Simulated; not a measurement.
# Cu-Rh-Cu stack of (111) layers: electron–phonon coupling and resistivity, part 3 of 4

How good a conductor is Cu-Rh-Cu stack of (111) layers when only phonons scatter, and how much computing does the answer need?

DFT LDA, scalar-relativistic, plane waves, PAW; PAW set soft_1.

So far. Step 5 (Lattice stability: q 2×2×1, k 8×8×1): Among the solved wavevectors the lowest mode, translations apart, is 53.5 cm⁻¹, so these are real on this k mesh. Step 6 (Resistivity: q 2×2×1, k 8×8×1, scattering 12×12×1): The run stops because a mode is imaginary on the scattering mesh, where no scattering rate is defined; denser k meshes, other smearings and, between solved wavevectors, finer q meshes show whether the instability is real.

## 7. Electron–phonon run: q 3×3×1, k 9×9×1, scattering 18×18×1

The next rung changes the q mesh, which sets the reach of the force constants and couplings; the k mesh of the density and its response; the scattering mesh, which samples the Fermi surface.

Contents of input.yaml:

```yaml
crystal:
  lattice:
    - [2.5340658457, -2.7225e-06, 0.0]
    - [-1.2670305651, 2.1945667585, 0.0]
    - [0.0, 0.0, 32.5757230251]
  atoms:
    - { symbol: Cu, position: [0.0, 0.0, 0.1706540077] }
    - { symbol: Rh, position: [0.3333333333, 0.6666666667, 0.2361860086] }
    - { symbol: Cu, position: [0.6666666667, 0.3333333333, 0.3017180095] }
  periodic: [true, true, false]
kpoints:
  mp_grid: { grid: [9, 9, 1] }
hamiltonian:
  xc: lda
  pseudopotentials: { kind: paw, paw: { folder: soft_1 }, xc_functional: pbe }
scf:
  occupations: { method: methfessel_paxton, width: 0.2 }
output:
  eigenvalues: true
phonons:
  method: dfpt
  qmesh: [3, 3, 1]
  temperatures: { t_max: 1000, t_step: 50 }
  qpath:
    path:
      - [0.0, 0.0, 0.0]
      - [0.5, 0.0, 0.0]
      - [0.33333333, 0.33333333, 0.0]
      - [0.0, 0.0, 0.0]
    npoints: 10
  electrical_resistivity:
    mesh: [18, 18, 1]
    temperatures: [20.0, 50.0, 77.0, 100.0, 150.0, 200.0, 300.0, 400.0, 600.0, 800.0]
  superconductivity: { mesh: [18, 18, 1] }
```

Started as:

```console
dft run input.yaml --threads 4 --pin off --max-ram 12288MiB --backend cpu --events-out ev --progress --plain --runs-dir out
```

Numbers of over 12 decimals in the logs are rounded to 6 here.

Log:

```text
[...]
Crystal: 3 atoms, lattice volume = 181.159 Å³
Basis set: ecut = 420 eV, 3571 PW (Γ), exchange–correlation on 36×36×450 points (8 copies of the dense FFT grid, shifted against one another)
Bands: 33, of which v1, the nominal top of the filled ones, is band 28 counted from 1 (27 counted from 0)
Symmetry: 12 space group operations
k-points: 12 of 81 (irreducible under 6 space group operations, time reversal used)
[...]
SCF iter   1: F=—  HF=-19391.812940 eV  |F-HF|=—  |Δ(HF+E_count)|=         —  Δρ=1.55e-1  dr2=3.73e1  ethr=3.10e-3  ⟨swp⟩=15.0  Hψ=3092  notcnv=0
[...]
SCF iter  15: F=-19388.491943 eV  HF=-19388.491943 eV  |F-HF|=1.74e-9  |Δ(HF+E_count)|=   3.38e-9  S|Δr|=    0.00e0  Δρ=5.27e-8  dr2=3.45e-12  ethr=1.00e-12  ⟨swp⟩=20.5  Hψ=3377  notcnv=0
SCF 1 converged in 15 iterations: F = -19388.491943 eV  dr2 = 3.45e-12
[...]
WARN: eigensolver did not converge in 3 slots of this pass, the one above among them; of largest residual over every band (k=9): 1 band(s) unlocked (lowest unlocked band 32, counted from 0; max residual 8.23e-4 eV among the unlocked bands, 8.23e-4 eV over every band); of lowest unlocked band (k=3): band 32
[...]
k-points: 12 of 81
SCF iter   1: F=—  HF=-19391.812940 eV  |F-HF|=—  |Δ(HF+E_count)|=         —  Δρ=1.55e-1  dr2=3.73e1  ethr=3.10e-3  ⟨swp⟩=15.0  Hψ=3092  notcnv=0
[...]
SCF iter  15: F=-19388.491943 eV  HF=-19388.491943 eV  |F-HF|=1.77e-9  |Δ(HF+E_count)|=   3.38e-9  S|Δr|=    0.00e0  Δρ=5.29e-8  dr2=3.45e-12  ethr=1.00e-12  ⟨swp⟩=4.7  Hψ=1254  notcnv=0
SCF 2 converged in 15 iterations: F = -19388.491943 eV  dr2 = 3.45e-12
[...]
SCF converged after 15 iterations
[...]
Free energy (F): -19388.491943 eV
[...]
Internal energy: -19388.500760 eV  (E = F + TS)
E sigma→0 (E₀):  -19388.494147 eV
Entropy (-TS):   0.008817 eV (2.939 meV/atom)
Fermi energy:    -5.536046 eV
[...]
--- Band table (eV; the first three rows and the last of 12) ---
  k-point 0: bands = [... 24 lower, -7.0817, -7.0323, -7.0323, -6.4969, -5.3010, -5.3010, -5.1431, -0.4307, ... 1 higher]
  k-point 1: bands = [... 24 lower, -7.2855, -7.1637, -6.9994, -6.1539, -5.7874, -5.3669, -3.7157, -0.0788, ... 1 higher]
  k-point 2: bands = [... 24 lower, -7.4224, -7.2512, -6.6627, -6.3027, -5.5247, -4.6041, -1.9239, 0.9595, ... 1 higher]
  k-point 11: bands = [... 24 lower, -6.6654, -6.6654, -5.6491, -0.1003, 0.1085, 0.1085, 0.4711, 1.8863, ... 1 higher]
[...]
ASR residual: 7.497e-5 → 0.000e0 eV/Å²; symmetrization residual: 3.076e-7 eV/Å²
[...]
ASR residual per site (eV/Å²): 4.04e-6 7.50e-5 4.02e-6
  Γ frequencies (cm⁻¹): 0.00 0.00 0.00 70.43 70.43 95.79 95.79 163.78 223.69
--- Phonons (arbitrary-q DFPT): 3 irreducible q on the 3×3×1 mesh ---
[...]
interpolated dispersion: 31 rows × 9 modes
[...]
zero-point energy: 0.087012 eV/cell   skipped modes (ω ≤ 0): 3   left out of the sums: 3.70e-4 of the cell's modes: C_V's classical limit lies that fraction below 3 k_B per atom; for a crystal, a wire or a layer, F and S can be off by more, and a phonons.interpolated_qmesh denser along its periods is the remedy for the sampling
--- Electrical resistivity: potentials and phonons of a 3×3×1 supercell ---
  scattering by harmonic phonons alone, with no dipole-dipole term; scattering by other electrons, impurities, surfaces and spin disorder is left out, and so is spin–orbit coupling
  the resistivity is that of a variational response, whose dependence on the energy is improved iteratively
  tensors lie in the sheet's plane, the Hall coefficient along its normal; that, the resistivity and the plasma energy are of the whole cell, vacuum included; the cell is 32.576 Å high
  at the Fermi level of each mesh (of a tensor half of its trace):
           mesh   spin    states/(eV spin)  plasma energy (eV)         λ      λ_tr    ħω_log (meV)
        18×18×1                     1.7762              3.6997    0.8960    1.5053           8.700
          9×9×1                     1.3756              3.5093    0.7391    1.0998           8.726
  resistivity on the deck's mesh, µΩ·cm:
     T (K)       trace/2  mesh converged            xx            yy            zz    lowest order   relaxation time
     20.00     9.0729e-1              no     9.0729e-1     9.0729e-1      0.0000e0        2.2727e0         9.3250e-1
     50.00      8.7655e0              no      8.7655e0      8.7655e0      0.0000e0        1.5200e1          8.8684e0
     77.00      1.7015e1              no      1.7015e1      1.7015e1      0.0000e0        2.7370e1          1.7460e1
    100.00      2.4196e1              no      2.4196e1      2.4196e1      0.0000e0        3.7673e1          2.4968e1
    150.00      3.9586e1              no      3.9586e1      3.9586e1      0.0000e0        5.9485e1          4.0983e1
    200.00      5.4541e1              no      5.4541e1      5.4541e1      0.0000e0        8.0415e1          5.6390e1
    300.00      8.3216e1              no      8.3216e1      8.3216e1      0.0000e0        1.1987e2          8.5380e1
    400.00      1.1024e2              no      1.1024e2      1.1024e2      0.0000e0        1.5670e2          1.1197e2
    600.00      1.6039e2              no      1.6039e2      1.6039e2      0.0000e0        2.2564e2          1.5968e2
    800.00      2.0695e2              no      2.0695e2      2.0695e2      0.0000e0        2.9228e2          2.0296e2
  sheet resistance at 20 K: 2.785 Ω
  mean free path at 20 K (of a tensor half of its trace): 419 nm by what each carries, 217 by the Fermi surface alone
  Hall coefficient in a weak field at 20 K (along the normal): 3.578e-10 m³/C (as a tensor it moves by 46.5 % between the two finest meshes); by each state's relaxation time: 3.682e-10 m³/C; by a constant relaxation time: 3.137e-10 m³/C
  sheet resistance at 50 K: 26.91 Ω
[...]
sheet resistance at 77 K: 52.23 Ω
[...]
sheet resistance at 100 K: 74.28 Ω
[...]
sheet resistance at 150 K: 121.5 Ω
[...]
sheet resistance at 200 K: 167.4 Ω
[...]
sheet resistance at 300 K: 255.5 Ω
[...]
sheet resistance at 400 K: 338.4 Ω
[...]
sheet resistance at 600 K: 492.4 Ω
[...]
sheet resistance at 800 K: 635.3 Ω
[...]
the resistivity times a path that all electrons share, by the Fermi surface of the deck's mesh alone (half of the trace): 1.969e-15 Ω·m²
  not converged in the mesh (λ; λ_tr; the resistivity at 20 K by 21.71 %; the resistivity at 50 K by 22.23 %; the resistivity at 77 K by 20.60 %; the resistivity at 100 K by 19.67 %; the resistivity at 150 K by 18.52 %; the resistivity at 200 K by 17.90 %; the resistivity at 300 K by 16.95 %; the resistivity at 400 K by 15.96 %; the resistivity at 600 K by 14.11 %; the resistivity at 800 K by 12.98 %): between neighb [...]
  vibrations of 9 cells: unjudged by the run; compare a larger repeat
  the changes of the potential over all sites missed a rigid shift's by 0.13 % (the site terms' by 0.01 %)
--- Superconductivity: potentials and phonons of a 3×3×1 supercell ---
           mesh         λ    ħω_log (meV)  μ* declared at (meV)
        18×18×1    0.8960           8.700               12.445
          9×9×1    0.7391           8.726               12.616
  λ by the species' shares of the modes' patterns: Cu 0.2874, Rh 0.6087
  with the Fermi level up to 37.3 meV (the hardest mode) off, states and modes as they are: density of states 1.4464 to 1.7986 /eV of one spin and cell, λ 0.8438 to 0.9050
  transition temperature on the deck's mesh (K), isotropic and anisotropic, restricted to the Fermi surface (FSR) and over the full bandwidth (FBW), and the last with the density of states resolved in a narrower window:
        μ*   McMillan   Allen–Dynes      iso. FSR      iso. FBW    aniso. FSR    aniso. FBW  narrow window
      0.08      6.532         6.986         6.471         6.374         8.042         8.086          8.071
      0.10      5.867         6.234         5.694         5.621         7.323         7.388          7.369
      0.12      5.221         5.516         4.967         4.913         6.648         6.728          6.706
      0.13      4.905         5.170         4.623         4.577         6.326         6.412          6.389
      0.14      4.596         4.833         4.293         4.253         6.015         6.106          6.081
      0.16      3.996         4.186         3.672         3.641         5.425         5.522          5.495
      0.20      2.890         3.007         2.594         2.571         4.370         4.469          4.438
  isotope coefficients −∂ln Tc/∂ln M under μ* = 0.13, the force constants as they are, of the isotropic transitions restricted to the Fermi surface and over the full bandwidth: Cu 0.085 and 0.083, Rh 0.354 and 0.346
  gaps at the Fermi level over the full bandwidth under μ* = 0.1, 1.847 K: 0.245 to 1.907 meV
[...]
not converged in the mesh (λ, the transition temperature): between neighbouring meshes, the two finest first, λ moves by 17.51 % and the anisotropic transition temperature over the full bandwidth at μ* = 0.13 by 21.77 %; converged means that the two finest part by at most 2.00 % and 5.00 %
  vibrations of 9 cells: unjudged by the run; compare a larger repeat
[...]
```

The job ended after 6.5 min (4 threads of Arm Neoverse V1, shared host; peak memory 4.7 GiB; 25 min of CPU time).

This step gave:

| Item | Value |
| --- | --- |
| zero point energy | 0.08701 eV/cell |
| share of imaginary modes in the plain interpolation between solved wavevectors | 0 |
| highest frequency, solved or plainly interpolated | 300.7 cm⁻¹ |
| cell height | 32.58 Å |
| sheet resistance 300K | 255.5 Ω/square, mean in the plane |
| resistivity at 300 K | 83.22 μΩ cm, mean of the axes, of the whole cell with its vacuum |
| coupling constant λ | 0.896 |
| density of states at the Fermi level | 1.776 states/eV a spin and cell |
| log mean phonon energy ħω_log | 8.7 meV |
| transport coupling constant λ_tr | 1.505, 1.505, 0 (xx, yy, zz) |
| Drude plasma energy | 3.7, 3.7, 0 eV (xx, yy, zz), of the whole cell with its vacuum |
| second-moment phonon energy ħω₂ | 12.45 meV |

Some points of the scattering mesh along the symmetry lines, up to three branches each (those of largest λ), at most 39 rows; the frequencies are those of the scattering step, which can differ from the solved and plainly interpolated ones; single rows converge slowly. Mode couplings:

```tsv
q1	q2	q3	branch	ħω (meV)	λ_q	half width (meV)
0.3333	0	0	1	7.34	0.359	0.108
0.3333	0	0	4	18.07	0.0251	0.0457
0.3333	0	0	9	33.19	0.0182	0.112
0.3889	0.2222	0	1	6.42	1.3	0.3
0.3889	0.2222	0	8	28.44	0.0496	0.224
0.3889	0.2222	0	9	34.72	0.0512	0.345
0.2778	0.2778	0	1	6.61	1.22	0.296
0.2778	0.2778	0	2	18.62	0.0491	0.095
0.2778	0.2778	0	9	34	0.0436	0.281
0.1111	0.1111	0	1	5.4	0.0893	0.0145
0.1111	0.1111	0	6	17.32	0.0557	0.0932
0.1111	0.1111	0	8	24.61	0.0639	0.216
```

The self-energy step met imaginary modes, so this run fell back to plain Fourier phonons and is not comparable with runs that kept it. Some states were left unconverged by the eigensolver. By its own test the run is not converged in the mesh. λ = 0.896 and 256 Ω per square at 300 K. The run's own test puts 17 % between its two finest meshes on the component of the resistivity at 300 K that moves most, so it is not converged. By the run's own test λ moves by 18 % between its two finest scattering meshes.

## 8. Electron–phonon run: scattering mesh 24×24×1

The next rung changes the scattering mesh, which samples the Fermi surface.

input.yaml: that of step 7 with these lines changed.

```diff
@@ -31,4 +31,4 @@
   electrical_resistivity:
-    mesh: [18, 18, 1]
+    mesh: [24, 24, 1]
     temperatures: [20.0, 50.0, 77.0, 100.0, 150.0, 200.0, 300.0, 400.0, 600.0, 800.0]
-  superconductivity: { mesh: [18, 18, 1] }
+  superconductivity: { mesh: [24, 24, 1] }
```

Log:

```text
[...]
Crystal: 3 atoms, lattice volume = 181.159 Å³
Basis set: ecut = 420 eV, 3571 PW (Γ), exchange–correlation on 36×36×450 points (8 copies of the dense FFT grid, shifted against one another)
Bands: 33, of which v1, the nominal top of the filled ones, is band 28 counted from 1 (27 counted from 0)
Symmetry: 12 space group operations
[...]
0.13      4.546         4.779         4.268         4.357         5.984         6.119          6.089
      0.14      4.245         4.453         3.950         4.036         5.682         5.819          5.787
      0.16      3.662         3.827         3.354         3.437         5.112         5.253          5.216
      0.20      2.597         2.697         2.328         2.409         4.095         4.247          4.200
[...]
vibrations of 9 cells: unjudged by the run; compare a larger repeat
[...]
[key lines of the parts left out:]
SCF converged after 15 iterations
Free energy (F): -19388.491943 eV
Fermi energy:    -5.536046 eV
```

The job ended after 6.5 min (4 threads; peak memory 4.7 GiB).

This step gave:

| Property | Result |
| --- | --- |
| sheet resistance 300K | 280.9 Ω/square, mean in the plane |
| resistivity at 300 K | 91.51 μΩ cm, mean of the axes, of the whole cell with its vacuum |
| coupling constant λ | 0.867 |
| density of states at the Fermi level | 1.682 states/eV a spin and cell |
| log mean phonon energy ħω_log | 8.634 meV |
| transport coupling constant λ_tr | 1.484, 1.484, 0 (xx, yy, zz) |
| Drude plasma energy | 3.486, 3.486, 0 eV (xx, yy, zz), of the whole cell with its vacuum |
| second-moment phonon energy ħω₂ | 12.34 meV |

The self-energy step met imaginary modes, so this run fell back to plain Fourier phonons and is not comparable with runs that kept it. Some states were left unconverged by the eigensolver. By its own test the run is not converged in the mesh. λ = 0.867 and 281 Ω per square at 300 K, against 0.896 and 256 in the run with q 3×3×1, k 9×9×1, scattering 18×18×1 (-3.2 % and +9.9 %). The run's own test puts 22 % between its two finest meshes on the component of the resistivity at 300 K that moves most, more than that change. By the run's own test λ moves by 19 % between its two finest scattering meshes.

## 9. Resistivity: q 3×3×1, k 12×12×1, scattering 24×24×1

The next rung changes the k mesh of the density and its response.

input.yaml: that of step 8 with these lines changed.

```diff
@@ -11,3 +11,3 @@
 kpoints:
-  mp_grid: { grid: [9, 9, 1] }
+  mp_grid: { grid: [12, 12, 1] }
 hamiltonian:
```

The mesh is denser.

Log:

```text
[...]
Crystal: 3 atoms, lattice volume = 181.159 Å³
Basis set: ecut = 420 eV, 3571 PW (Γ), exchange–correlation on 36×36×450 points (8 copies of the dense FFT grid, shifted against one another)
Bands: 33, of which v1, the nominal top of the filled ones, is band 28 counted from 1 (27 counted from 0)
Symmetry: 12 space group operations
[...]
0.13      2.599         2.678         2.339         2.342         3.986         4.072          4.044
      0.14      2.308         2.375         2.056         2.059         3.682         3.767          3.735
      0.16      1.777         1.825         1.558         1.557         3.124         3.203          3.166
      0.20      0.932         0.953         0.809         0.800         2.196         2.258          2.213
[...]
vibrations of 9 cells: unjudged by the run; compare a larger repeat
[...]
[key lines of the parts left out:]
SCF converged after 16 iterations
Free energy (F): -19388.484318 eV
Fermi energy:    -5.355072 eV
```

The job ended after 8.6 min (4 threads; peak memory 2 GiB; 33 min of CPU time).

This step gave:

```
zero point energy                                 : 0.08821 eV/cell
highest frequency, solved or plainly interpolated : 308.2 cm⁻¹
sheet resistance 300K                             : 201.5 Ω/square, mean in the plane
resistivity at 300 K                              : 65.63 μΩ cm, mean of the axes, of the whole cell with its vacuum
coupling constant λ                               : 0.6352
density of states at the Fermi level              : 1.728 states/eV a spin and cell
log mean phonon energy ħω_log                     : 11.38 meV
transport coupling constant λ_tr                  : 1.037, 1.037, 0 (xx, yy, zz)
Drude plasma energy                               : 3.487, 3.487, 0 eV (xx, yy, zz), of the whole cell with its vacuum
second-moment phonon energy ħω₂                   : 15.07 meV
```

[end of part 3 of 4]

[Logs are printed without paths, hosts, clocks, repeated set-up lines and the standing remarks that a program may print on its own settings, such as how far it seeks lower states.]

[Hosts, paths, dates, database ids (printed as entryN), source tags and the programs' standing remarks are cut or masked in the printed files.]
